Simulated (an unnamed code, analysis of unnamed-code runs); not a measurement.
# BN (P6_3/mmc): the host for defect calculations, part 4 of 4

Aim: the runs on the perfect crystal BN (P6_3/mmc) that a defect calculation needs first.

unnamed code; plane-wave PAW DFT, PBEsol; single point of the host's primitive cell on a dense mesh (the session's first sound run).

So far: The structure; Primitive cell on a dense mesh; Self-consistent run; Defect free supercell relaxed from its symmetric sites.

### Step 5. Defect free supercell relaxed from displaced atoms

This step: plane-wave PAW DFT, PBEsol; relaxation of the defect-free supercell from random displacements, a test of the host's stability (unnamed code).

pristine.rattled/input.yaml, as its differences from pristine.symmetric/input.yaml of step 4:

```diff
@@ -236,6 +236,6 @@
   f_tol: 0.01
-  max_steps: 60
-  escape_saddle: false
+  max_steps: 120
+  random_displacement: { amplitude: 0.08, seed: 57 }
 checkpoint:
-  write: "../pristine.symmetric.run"
+  write: "../pristine.rattled.run"
   compress: false
```

The run is started by

```bash
$ dft run input.yaml --threads 4 --pin off --max-ram 18841MiB --backend cpu --events-out ev --progress --plain --runs-dir out
```

Numbers of over 12 decimals in the logs are rounded to 6 here.

What it wrote:

```text
[...]
Crystal: 216 atoms, lattice volume = 1953.136 Å³
Basis set: ecut = 420 eV, 38193 PW (Γ), exchange–correlation on 180×180×180 points (8 copies of the dense FFT grid, shifted against one another)
Bands: 648, of which v1, the nominal top of the filled ones, is band 432 counted from 1 (431 counted from 0)
Symmetry: 1 space group operations
k-points: 1
[...]
SCF iter   1: F=—  HF=-57619.439209 eV  |F-HF|=—  |Δ(HF+E_count)|=         —  Δρ=7.88e-3  dr2=1.15e0  ethr=1.77e-3  ⟨swp⟩=7.0  Hψ=3256  notcnv=0  defer=89
[...]
SCF iter   7: F=-57619.157747 eV  HF=-57619.157748 eV  |F-HF|=5.83e-7  |Δ(HF+E_count)|=   1.23e-5  Δρ=8.66e-6  dr2=1.28e-6  ethr=2.89e-10  ⟨swp⟩=4.0  Hψ=1752  notcnv=0
SCF 1 converged in 7 iterations: F = -57619.157747 eV  dr2 = 1.28e-6
[...]
relax step   1: F+E_penalty+E_count = -57619.15774735 eV  Δ(F+E_penalty+E_count) = +0.000e0 eV  max|allowed force component| = 8.627e0 eV/Å  Δτ_max = 0.0000 Å  (7 SCF iters, dr2 threshold 2.50e-6 eV, accepted)
[... the SCF cycles and remarks between the steps are left out from here to the last step ...]
relax step   2: F+E_penalty+E_count = -57640.38224657 eV  Δ(F+E_penalty+E_count) = -2.122e1 eV  max|allowed force component| = 3.716e0 eV/Å  Δτ_max = 0.1650 Å  (7 SCF iters, dr2 threshold 1.00e-4 eV, accepted)
relax step   3: F+E_penalty+E_count = -57647.06477773 eV  Δ(F+E_penalty+E_count) = -6.683e0 eV  max|allowed force component| = 3.522e-2 eV/Å  Δτ_max = 0.0952 Å  (7 SCF iters, dr2 threshold 1.00e-4 eV, accepted)
relax step   4: F+E_penalty+E_count = -57647.06477906 eV  Δ(F+E_penalty+E_count) = -1.332e-6 eV  max|allowed force component| = 3.531e-2 eV/Å  Δτ_max = 0.0000 Å  (4 SCF iters, accepted)
SCF iter   1: F=—  HF=-57647.077856 eV  |F-HF|=—  |Δ(HF+E_count)|=         —  Δρ=1.50e-3  dr2=3.61e-2  ethr=6.09e-5  ⟨swp⟩=3.0  Hψ=1202  notcnv=0  defer=206
[...]
SCF iter   7: F=-57647.067059 eV  HF=-57647.067059 eV  |F-HF|=5.24e-10  |Δ(HF+E_count)|=   5.73e-8  Δρ=8.06e-7  dr2=1.17e-8  ethr=1.16e-11  ⟨swp⟩=3.0  Hψ=1516  notcnv=0
SCF 5 converged in 7 iterations: F = -57647.067059 eV  dr2 = 1.17e-8
relax step   5: F+E_penalty+E_count = -57647.06705855 eV  Δ(F+E_penalty+E_count) = -2.279e-3 eV  max|allowed force component| = 1.291e-3 eV/Å  Δτ_max = 0.0124 Å  (7 SCF iters, accepted)
SCF converged after 7 iterations
Free energy (F): -57647.067059 eV
[...]
Internal energy: -57647.067059 eV  (E = F + TS)
E sigma→0 (E₀):  -57647.067059 eV
Fermi energy:    6.781721 eV
[...]
--- Forces (eV/Å), atoms counted from 1 ---
  atom   1  B      0.00016572    -0.00011416    -0.00020857
  atom   2  B      0.00009987    -0.00017992    -0.00051785
  atom   3  B      0.00000342    -0.00008235    -0.00004811
  atom   4  B     -0.00014592     0.00019305    -0.00049118
  atom   5  B     -0.00038316     0.00026302    -0.00001519
  atom   6  B     -0.00018562     0.00021068     0.00013634
  atom   7  N     -0.00005060    -0.00020641    -0.00039810
  atom   8  N      0.00006207    -0.00024498    -0.00032289
  atom   9  N      0.00008263    -0.00029595    -0.00023455
  atom  10  N     -0.00000400     0.00021785    -0.00069625
  atom  11  N      0.00005605     0.00025593     0.00004340
  atom  12  N     -0.00005616     0.00032548     0.00050489
  atom  13  B      0.00021600    -0.00030001     0.00084420
  atom  14  B      0.00023702    -0.00004071     0.00065170
  atom  15  B      0.00031069    -0.00020967     0.00045120
  atom  16  B     -0.00025405     0.00019390    -0.00056626
  atom  17  B     -0.00009258     0.00002455    -0.00010752
  atom  18  B     -0.00026869     0.00032475    -0.00039767
  atom  19  N     -0.00008600    -0.00026556     0.00087311
  atom  20  N      0.00003266    -0.00016746     0.00081513
  atom  21  N      0.00014935    -0.00027794     0.00005155
  atom  22  N      0.00005091     0.00010378    -0.00087511
  atom  23  N     -0.00022554     0.00032764    -0.00060431
  atom  24  N     -0.00025689     0.00020233    -0.00005735
  atom  25  B      0.00006650    -0.00035986    -0.00016195
  atom  26  B      0.00010581    -0.00029402    -0.00021313
  atom  27  B     -0.00015519    -0.00008653    -0.00021752
  atom  28  B      0.00002219     0.00028071    -0.00070475
  atom  29  B     -0.00004138     0.00023935    -0.00031487
  atom  30  B     -0.00017905     0.00030584    -0.00019476
  atom  31  N      0.00012885    -0.00023904     0.00001152
  atom  32  N     -0.00001285    -0.00050184     0.00009691
  atom  33  N      0.00006916    -0.00016465     0.00012161
  atom  34  N      0.00000723     0.00021633    -0.00078578
  atom  35  N      0.00017611     0.00026075    -0.00013859
  atom  36  N      0.00001903     0.00024399     0.00007918
  atom  37  B      0.00024288    -0.00022763     0.00056319
  atom  38  B     -0.00012460    -0.00044353     0.00080030
  atom  39  B     -0.00002456    -0.00015226     0.00072508
  atom  40  B     -0.00003000     0.00015317    -0.00001931
[...]
atom 205  B      0.00024437    -0.00012761     0.00071951
  atom 206  B      0.00012810    -0.00022072     0.00124581
  atom 207  B      0.00001047    -0.00022436     0.00084301
  atom 208  B     -0.00030824     0.00013459    -0.00003638
  atom 209  B     -0.00025068     0.00012394     0.00051900
  atom 210  B     -0.00012942     0.00007040    -0.00010175
  atom 211  N     -0.00009379    -0.00017468     0.00124352
  atom 212  N      0.00008884    -0.00003891     0.00129068
  atom 213  N      0.00004664    -0.00019184     0.00103377
  atom 214  N     -0.00012768     0.00026747    -0.00017878
  atom 215  N     -0.00019888     0.00019268     0.00034908
  atom 216  N     -0.00023460     0.00029183     0.00036995
  max |Σ_I F_I| component: 5.53e-6 eV/Å
--- Relaxed structure (5 steps of the walk, 5 accepted, 0 SCFs on fresh bases) ---
  F+E_penalty+E_count = -57647.06705855 eV   max|allowed force component| = 1.291e-3 eV/Å
  atoms:
    - { symbol: B, position: [-1.977332575005264e-5, 0.222335, 0.125294] }
    - { symbol: B, position: [0.111090, 0.111223, 0.125293] }
    - { symbol: B, position: [0.222201, 0.000111, 0.125261] }
    - { symbol: B, position: [-0.000435, 0.110812, 0.375236] }
    - { symbol: B, position: [0.110676, -0.000299, 0.375191] }
    - { symbol: B, position: [0.221787, 0.221923, 0.375135] }
    - { symbol: N, position: [-2.0353127470437715e-5, 0.111223, 0.125312] }
    - { symbol: N, position: [0.111090, 0.000111, 0.125302] }
    - { symbol: N, position: [0.222202, 0.222333, 0.125256] }
    - { symbol: N, position: [-0.000436, 0.221923, 0.375244] }
    - { symbol: N, position: [0.110676, 0.110812, 0.375182] }
    - { symbol: N, position: [0.221787, -0.000299, 0.375130] }
    - { symbol: B, position: [-9.91594943009072e-5, 0.222366, 0.624964] }
    - { symbol: B, position: [0.111011, 0.111255, 0.624958] }
    - { symbol: B, position: [0.222123, 0.000144, 0.624993] }
    - { symbol: B, position: [-0.000244, 0.110776, 0.875244] }
    - { symbol: B, position: [0.110868, -0.000335, 0.875192] }
    - { symbol: B, position: [0.221978, 0.221887, 0.875229] }
    - { symbol: N, position: [-9.933001342055797e-5, 0.111255, 0.624945] }
    - { symbol: N, position: [0.111012, 0.000144, 0.624950] }
    - { symbol: N, position: [0.222123, 0.222365, 0.624986] }
    - { symbol: N, position: [-0.000244, 0.221887, 0.875270] }
    - { symbol: N, position: [0.110867, 0.110776, 0.875233] }
    - { symbol: N, position: [0.221979, -0.000335, 0.875190] }
    - { symbol: B, position: [-1.9576668532028663e-5, 0.555669, 0.125322] }
    - { symbol: B, position: [0.111092, 0.444557, 0.125270] }
    - { symbol: B, position: [0.222203, 0.333445, 0.125252] }
    - { symbol: B, position: [-0.000436, 0.444146, 0.375258] }
    - { symbol: B, position: [0.110675, 0.333034, 0.375204] }
    - { symbol: B, position: [0.221786, 0.555256, 0.375179] }
    - { symbol: N, position: [-1.9764207160599678e-5, 0.444557, 0.125297] }
    - { symbol: N, position: [0.111092, 0.333446, 0.125266] }
    - { symbol: N, position: [0.222202, 0.555668, 0.125248] }
    - { symbol: N, position: [-0.000436, 0.555257, 0.375278] }
    - { symbol: N, position: [0.110675, 0.444146, 0.375217] }
    - { symbol: N, position: [0.221786, 0.333034, 0.375146] }
    - { symbol: B, position: [-9.8934617285662e-5, 0.555700, 0.624966] }
    - { symbol: B, position: [0.111013, 0.444588, 0.624952] }
    - { symbol: B, position: [0.222123, 0.333477, 0.624951] }
    - { symbol: B, position: [-0.000243, 0.444110, 0.875214] }
    - { symbol: B, position: [0.110867, 0.332998, 0.875247] }
    - { symbol: B, position: [0.221981, 0.555222, 0.875201] }
    - { symbol: N, position: [-9.796626810343323e-5, 0.444589, 0.624979] }
    - { symbol: N, position: [0.111012, 0.333477, 0.624954] }
    - { symbol: N, position: [0.222123, 0.555699, 0.624935] }
    - { symbol: N, position: [-0.000243, 0.555221, 0.875169] }
    - { symbol: N, position: [0.110869, 0.444110, 0.875226] }
    - { symbol: N, position: [0.221978, 0.332998, 0.875230] }
    - { symbol: B, position: [-2.1526231335833312e-5, 0.889000, 0.125342] }
    - { symbol: B, position: [0.111091, 0.777890, 0.125314] }
    - { symbol: B, position: [0.222202, 0.666779, 0.125265] }
    - { symbol: B, position: [-0.000436, 0.777479, 0.375269] }
    - { symbol: B, position: [0.110676, 0.666368, 0.375236] }
    - { symbol: B, position: [0.221787, 0.888589, 0.375158] }
    - { symbol: N, position: [-2.0558596398934093e-5, 0.777889, 0.125354] }
    - { symbol: N, position: [0.111091, 0.666779, 0.125309] }
    - { symbol: N, position: [0.222202, 0.889001, 0.125264] }
    - { symbol: N, position: [-0.000435, 0.888590, 0.375262] }
    - { symbol: N, position: [0.110676, 0.777479, 0.375231] }
    - { symbol: N, position: [0.221787, 0.666368, 0.375185] }
    - { symbol: B, position: [-9.903079245809909e-5, 0.889033, 0.624907] }
    - { symbol: B, position: [0.111011, 0.777921, 0.624954] }
    - { symbol: B, position: [0.222124, 0.666811, 0.624958] }
    - { symbol: B, position: [-0.000244, 0.777443, 0.875129] }
    - { symbol: B, position: [0.110868, 0.666332, 0.875164] }
    - { symbol: B, position: [0.221978, 0.888552, 0.875176] }
    - { symbol: N, position: [-9.996294044956056e-5, 0.777921, 0.624916] }
    - { symbol: N, position: [0.111012, 0.666810, 0.624969] }
    - { symbol: N, position: [0.222123, 0.889033, 0.624986] }
    - { symbol: N, position: [-0.000243, 0.888554, 0.875153] }
    - { symbol: N, position: [0.110867, 0.777443, 0.875146] }
    - { symbol: N, position: [0.221980, 0.666332, 0.875185] }
    - { symbol: B, position: [0.333313, 0.222334, 0.125236] }
    - { symbol: B, position: [0.444425, 0.111224, 0.125225] }
    - { symbol: B, position: [0.555537, 0.000113, 0.125244] }
    - { symbol: B, position: [0.332897, 0.110812, 0.375093] }
[...]
- { symbol: N, position: [0.333313, 0.111222, 0.125222] }
    - { symbol: N, position: [0.444425, 0.000113, 0.125218] }
    - { symbol: N, position: [0.555536, 0.222335, 0.125248] }
    - { symbol: N, position: [0.332898, 0.221923, 0.375092] }
[...]
- { symbol: B, position: [0.666647, 0.889002, 0.125292] }
    - { symbol: B, position: [0.777758, 0.777891, 0.125340] }
    - { symbol: B, position: [0.888869, 0.666779, 0.125358] }
    - { symbol: B, position: [0.666230, 0.777478, 0.375216] }
    - { symbol: B, position: [0.777342, 0.666368, 0.375255] }
    - { symbol: B, position: [0.888454, 0.888590, 0.375271] }
    - { symbol: N, position: [0.666647, 0.777890, 0.125305] }
    - { symbol: N, position: [0.777758, 0.666780, 0.125344] }
    - { symbol: N, position: [0.888868, 0.889001, 0.125351] }
    - { symbol: N, position: [0.666231, 0.888590, 0.375212] }
    - { symbol: N, position: [0.777342, 0.777479, 0.375262] }
    - { symbol: N, position: [0.888453, 0.666368, 0.375287] }
    - { symbol: B, position: [0.666567, 0.889033, 0.624920] }
    - { symbol: B, position: [0.777679, 0.777921, 0.624858] }
    - { symbol: B, position: [0.888789, 0.666810, 0.624905] }
    - { symbol: B, position: [0.666425, 0.777443, 0.875137] }
    - { symbol: B, position: [0.777535, 0.666332, 0.875099] }
    - { symbol: B, position: [0.888646, 0.888555, 0.875157] }
    - { symbol: N, position: [0.666567, 0.777921, 0.624862] }
    - { symbol: N, position: [0.777678, 0.666809, 0.624866] }
    - { symbol: N, position: [0.888790, 0.889033, 0.624882] }
    - { symbol: N, position: [0.666424, 0.888554, 0.875183] }
    - { symbol: N, position: [0.777536, 0.777443, 0.875112] }
    - { symbol: N, position: [0.888645, 0.666332, 0.875106] }
```

The job ended after 2.6 min (4 threads of Arm Neoverse V2, shared host; peak memory 3.2 GiB).

Relaxation path:

```
step  energy less that of the first step (eV)  largest force component (eV/Å)
   1                                   0.0000                          8.6270
   2                                 -21.2245                          3.7162
   3                                 -27.9070                          0.0352
   4                                 -27.9070                          0.0353
   5                                 -27.9093                          0.0013
```

The relaxation ends 129 meV an atom lower than the displaced start, with a largest force component of 0.0013 eV/Å.

### Step 6. Outcome

| Property | Result |
| --- | --- |
| supercell relaxed in its symmetry less the displaced and relaxed one | 0.000 eV |
| energy an atom at the zone centre alone less that on the dense mesh | 0.004 eV |

What this shows: Step 5: The energy fell by 27.909 eV from the randomly displaced start; the atoms end within 0.005 Å of the sites as typed, once the mean shift is taken out. The displaced cell ends within 0.01 eV of the symmetric one relaxed in its symmetry, so no lower structure shows in this supercell. All at zero temperature.

[Logs are printed without paths, hosts, clocks, repeated set-up lines and the standing remarks that a program may print on its own settings, such as how far it seeks lower states.]

[Hosts, paths, dates, database ids (printed as entryN), source tags and the programs' standing remarks are cut or masked in the printed files.]

[Runs of the host that timed out are not shown.]

[For some hosts the program warned that the k-mesh of the response run may be too coarse for force constants and the static dielectric constant; such warnings are not always shown.]
